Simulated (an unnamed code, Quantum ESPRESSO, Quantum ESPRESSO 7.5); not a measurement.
# Band edges of 1T-NiO2, 1 layer under strain

Aim: band edges, gap and stiffness of 1T-NiO2, 1 layer under biaxial strain.

Main program and level: Quantum ESPRESSO 7.5; plane-wave DFT, PBE, GBRV ultrasoft pseudopotentials (geometry by the unnamed code with PAW datasets; geometry under PBE).

This is a report of a sequence of runs, with most program output left out.

### Step 1. Starting point

The cell holds 3 atoms: 2 O and 1 Ni. Cell: a = 2.590 Å, b = 2.590 Å, c = 16.990 Å, α = 90.0°, β = 90.0°, γ = 120.0°. It derives from NiO2. Vacuum lies along c.

This sheet is a model structure: its symmetry is held, and its stability is not tested here.

### Step 2. Geometry from the unnamed code

A relaxation in the unnamed code fixes the structure of this slab for the runs on it.

input.yaml reads:

```yaml
crystal:
  lattice:
    - [2.589848, 0.0, 0.0]
    - [-1.294924, 2.2428741599, 0.0]
    - [0.0, 0.0, 16.9898192001]
  atoms:
    - { symbol: O, position: [0.6666666667, 0.3333333333, 0.4414408365] }
    - { symbol: Ni, position: [0.0, 0.0, 0.5] }
    - { symbol: O, position: [0.3333333333, 0.6666666667, 0.5585591635] }
kpoints:
  mp_grid: { grid: [12, 12, 1] }
hamiltonian:
  xc: pbe
scf:
  occupations: { method: fermi_dirac, width: 0.05 }
  convergence: { dr2_threshold: 1.0e-08 }
efield:
  axis: 3
  dipole_correction: true
  ramp_position: 0.97
  ramp_width: 0.04
relax:
  f_tol: 0.01
  cell: { fix: [c, alpha, beta] }
output:
  write_potential: true
  write_density: true
  volumetric_format: npy
```

Launch:

```sh
> dft run input.yaml --threads 2 --pin off --max-ram 4096MiB --backend cpu --events-out ev --progress --plain --runs-dir out
```

Run time: 38 s. Hardware: 2 threads of Arm Neoverse N1, shared host; peak memory 0.4 GiB; 75 s of CPU time.

The steps of the relaxation:

```tsv
step	energy less that of the first step (eV)	largest force component (eV/Å)	pressure (GPa)	volume (Å³)
1	0.0000	1.3474	11.22	98.69
2	-0.4328	0.7038	5.37	106.06
3	-0.5881	0.1978	0.69	113.65
4	-0.5906	0.0507	-0.03	114.65
5	-0.5906	0.0069	-0.15	114.70
6*	-0.6618	0.0192	0.78	114.70
7	-0.6664	0.0012	0.15	116.54
8	-0.6659	0.0016	0.00	117.04
9*	-0.6698	0.0018	0.01	117.04
```

Relaxation steps marked * repeat the geometry before them on a plane-wave basis chosen anew for their cell, so energy and pressure can jump there.

Forces are held to the 6 operations that the run works with; a distortion that breaks them can't arise in this run.

```tsv
cell as run	before	after	change
a (Å)	2.590	2.820	+8.9 %
b (Å)	2.590	2.820	+8.9 %
```

The atoms that moved most (Å, along periodic axes as changes of fractional coordinates times the final cell, across vacuum about the mean position):

```tsv
atom	dx	dy	dz	length
O3	0.000	0.000	-0.053	0.053
O1	0.000	0.000	0.053	0.053
```

Final coordinates:

```xyz
3
Lattice="2.8204 0.0000 0.0000 -1.4102 2.4426 0.0000 0.0000 0.0000 16.9898" Properties=species:S:1:pos:R:3
O     1.4102    0.8142    7.5527
Ni    0.0000    0.0000    8.4949
O     0.0000    1.6284    9.4371
```

Read from the output:

| Item | Value |
| --- | --- |
| free energy | -6971.7615 eV |
| Fermi energy | -3.368 eV |
| gap by band count | 1.302 eV |
| symmetry operations | 6 |
| dipole along the normal | -7.19e-6 e·Å |
| vacuum level at the upper face over a Fermi level inside the gap | 7.442 eV |
| vacuum level at the lower face over a Fermi level inside the gap | 7.441 eV |

### Step 3. The script

Under ESM bc1 levels count from the vacuum, or from the mean of the two vacuum levels where the sheet has a dipole, so band edges at unlike strains can be compared.

Level of this step: plane-wave DFT, PBE, GBRV ultrasoft pseudopotentials (Quantum ESPRESSO 7.5).

run.py reads:

```python
import json
import numpy as np
from ase import Atoms
from ase.calculators.espresso import Espresso, EspressoProfile

profile = EspressoProfile(command='mpirun -n 2 pw.x -nk 2', pseudo_dir='../pseudo')
pseudopotentials = {'Ni': 'ni_pbe_v1.4.uspp.F.UPF', 'O': 'o_pbe_v1.2.uspp.F.UPF'}
system = {'ecutwfc': 40, 'ecutrho': 200, 'occupations': 'smearing', 'smearing': 'fd', 'degauss': 0.002}


def calculator(name, kpts, **extra):
    data = dict(control=dict(tprnfor=True, verbosity='high', disk_io='none'),
                system=system | extra,
                electrons=dict(conv_thr=1e-09, mixing_beta=0.4, mixing_mode='plain',
                               electron_maxstep=100))
    return Espresso(profile=profile, directory=name, pseudopotentials=pseudopotentials, kpts=kpts, input_data=data)


def centre(atoms):
    z = atoms.positions[:, 2]
    atoms.positions[:, 2] -= (z.max() + z.min()) / 2  # ESM wants the slab about z = 0
    return atoms

sheet = Atoms(
    ['O', 'Ni', 'O'],
    scaled_positions=[
        [0.6666666667, 0.3333333333, 0.4445436349],
        [0.0000000000, 0.0000000000, 0.5000000845],
        [0.3333333333, 0.6666666667, 0.5554562806]],
    cell=[
        [2.820429355840, 0.000000000000, 0.000000000000],
        [-1.410214677920, 2.442563471737, 0.000000000000],
        [0.000000000000, 0.000000000000, 16.989819200100]],
    pbc=True)

rows = []
for strain in [-0.03, -0.015, 0.0, 0.015, 0.03]:
    atoms = sheet.copy()
    atoms.set_cell(sheet.cell.array * [[1 + strain], [1 + strain], [1]], scale_atoms=True)
    atoms = centre(atoms)
    atoms.calc = calculator(f's{strain:+.3f}', (18, 18, 1), assume_isolated='esm', esm_bc='bc1', nbnd=19)
    energy = atoms.get_potential_energy()
    levels = np.array([atoms.calc.get_eigenvalues(kpt=i) for i in range(len(atoms.calc.get_ibz_k_points()))])
    top, bottom = levels[:, 14].max(), levels[:, 15].min()
    direct = (levels[:, 15] - levels[:, 14]).min()
    rows.append([strain, energy, top, bottom, direct])
    print(f'strain {strain:+.3f}: E = {energy:.5f} eV, valence top {top:.3f}, conduction bottom {bottom:.3f}, '
          f'gap {bottom - top:.3f}, least direct gap {direct:.3f} eV')

x, energy, top, bottom, direct = np.array(rows).T
area = np.linalg.norm(np.cross(*sheet.cell[:2]))
stiffness = np.polyfit(x, energy, 2)[0] / area * 16.0218  # C11 + C12, heights clamped
print(f'valence and conduction edges move by {np.polyfit(x, top, 1)[0]:.2f} and {np.polyfit(x, bottom, 1)[0]:.2f} eV per unit biaxial strain')
print(f'C11 + C12 with clamped heights: {stiffness:.1f} N/m')
json.dump(dict(rows=rows, stiffness=stiffness), open('result.json', 'w'))
```

Launch:

```sh
> OMP_NUM_THREADS=1 python run.py
```

Numbers from this step:

```
biaxial stiffness : 247.3 N/m
```

Band edge from the vacuum level against biaxial strain:

```tsv
biaxial strain (%)	valence top (eV)	conduction bottom (eV)
-3.00	-8.12	-6.62
-1.50	-8.12	-6.72
0.00	-8.13	-6.82
1.50	-8.13	-6.90
3.00	-8.14	-6.98
```

The gap by biaxial strain:

```tsv
biaxial strain (%)	on the mesh (eV)	least direct (eV)
-3.00	1.49	1.67
-1.50	1.40	1.60
0.00	1.31	1.52
1.50	1.23	1.45
3.00	1.16	1.39
```

Energy over the lowest against biaxial strain:

```tsv
biaxial strain (%)	energy over the lowest (meV)
-3.00	114
-1.50	30.2
0.00	0
1.50	17.8
3.00	77.2
```

### Step 4. Running the series: vdW-DF-cx, GBRV ultrasoft

Level of this step: plane-wave DFT, vdW-DF-cx, GBRV ultrasoft pseudopotentials made under PBE (Quantum ESPRESSO 7.5). input_dft overrides the functional of the files.

run.py is the input of step 3 with these lines changed:

```diff
@@ -7,3 +7,3 @@
 pseudopotentials = {'Ni': 'ni_pbe_v1.4.uspp.F.UPF', 'O': 'o_pbe_v1.2.uspp.F.UPF'}
-system = {'ecutwfc': 40, 'ecutrho': 200, 'occupations': 'smearing', 'smearing': 'fd', 'degauss': 0.002}
+system = {'ecutwfc': 40, 'ecutrho': 200, 'input_dft': 'vdw-df-cx', 'occupations': 'smearing', 'smearing': 'fd', 'degauss': 0.002}
```

Launch:

```sh
> OMP_NUM_THREADS=1 python run.py
```

Numbers from this step:

| Quantity | Value |
| --- | --- |
| biaxial stiffness | 240.5 N/m |

Band edge from the vacuum level against biaxial strain:

```tsv
biaxial strain (%)	valence top (eV)	conduction bottom (eV)
-3.00	-8.23	-6.74
-1.50	-8.23	-6.84
0.00	-8.23	-6.93
1.50	-8.24	-7.01
3.00	-8.24	-7.09
```

Table of gap by biaxial strain:

```tsv
biaxial strain (%)	on the mesh (eV)	least direct (eV)
-3.00	1.49	1.67
-1.50	1.40	1.59
0.00	1.31	1.52
1.50	1.23	1.45
3.00	1.15	1.39
```

The energy over the lowest by biaxial strain:

```tsv
biaxial strain (%)	energy over the lowest (meV)
-3.00	43.2
-1.50	0
0.00	9.36
1.50	65.5
3.00	162
```

### Step 5. A check by hand

Under equal strain ε in the plane, E = A (C11 + C12) ε². From the points at ±1.5 %: d²E/dε² = (30.22 + 17.78 − 2 × 0.00) meV / 0.015² = 213 eV, and 213/(2 × 6.889 Å²) × 16.02 = 248 N/m.

### Step 6. Outcome

```json
{
 "C11 + C12, heights clamped, PBE, GBRV ultrasoft": "247 N/m",
 "gap on the mesh at zero strain, PBE, GBRV ultrasoft": "1.31 eV",
 "valence top below the vacuum at zero strain, PBE, GBRV ultrasoft": "8.13 eV",
 "shift of the valence top per unit biaxial strain, PBE, GBRV ultrasoft": "-0.4 eV",
 "shift of the conduction bottom per unit biaxial strain, PBE, GBRV ultrasoft": "-6.0 eV",
 "C11 + C12, heights clamped, vdW-DF-cx, GBRV ultrasoft (made under PBE)": "241 N/m",
 "gap on the mesh at zero strain, vdW-DF-cx, GBRV ultrasoft (made under PBE)": "1.31 eV",
 "valence top below the vacuum at zero strain, vdW-DF-cx, GBRV ultrasoft (made under PBE)": "8.23 eV",
 "shift of the valence top per unit biaxial strain, vdW-DF-cx, GBRV ultrasoft (made under PBE)": "-0.3 eV",
 "shift of the conduction bottom per unit biaxial strain, vdW-DF-cx, GBRV ultrasoft (made under PBE)": "-5.8 eV"
}
```

**Reading.** The sheet's biaxial stiffness comes to 247 N/m and its gap at zero strain to 1.31 eV (PBE, GBRV ultrasoft). From −3 % to +3 % the gap on the mesh goes from 1.49 to 1.16 eV; it is indirect at every strain. Heights are clamped under strain, which makes a sheet with several atomic planes too stiff. Zero strain is the PBE cell; under vdW-DF-cx the energy is lowest near -1.0 %, so its stiffness is taken away from its own minimum. Semilocal gaps are too small.

[Logs are printed without paths, hosts, clocks, repeated set-up lines and the standing remarks that a program may print on its own settings, such as how far it seeks lower states.]

[Hosts, paths, dates, database ids (printed as entryN), source tags and the programs' standing remarks are cut or masked in the printed files.]

[Maps of the electrostatic potential energy from the unnamed code leave out the sawtooth potential of an applied field or a dipole correction, so their vacuum need not be flat; planar profiles and work functions include it.]
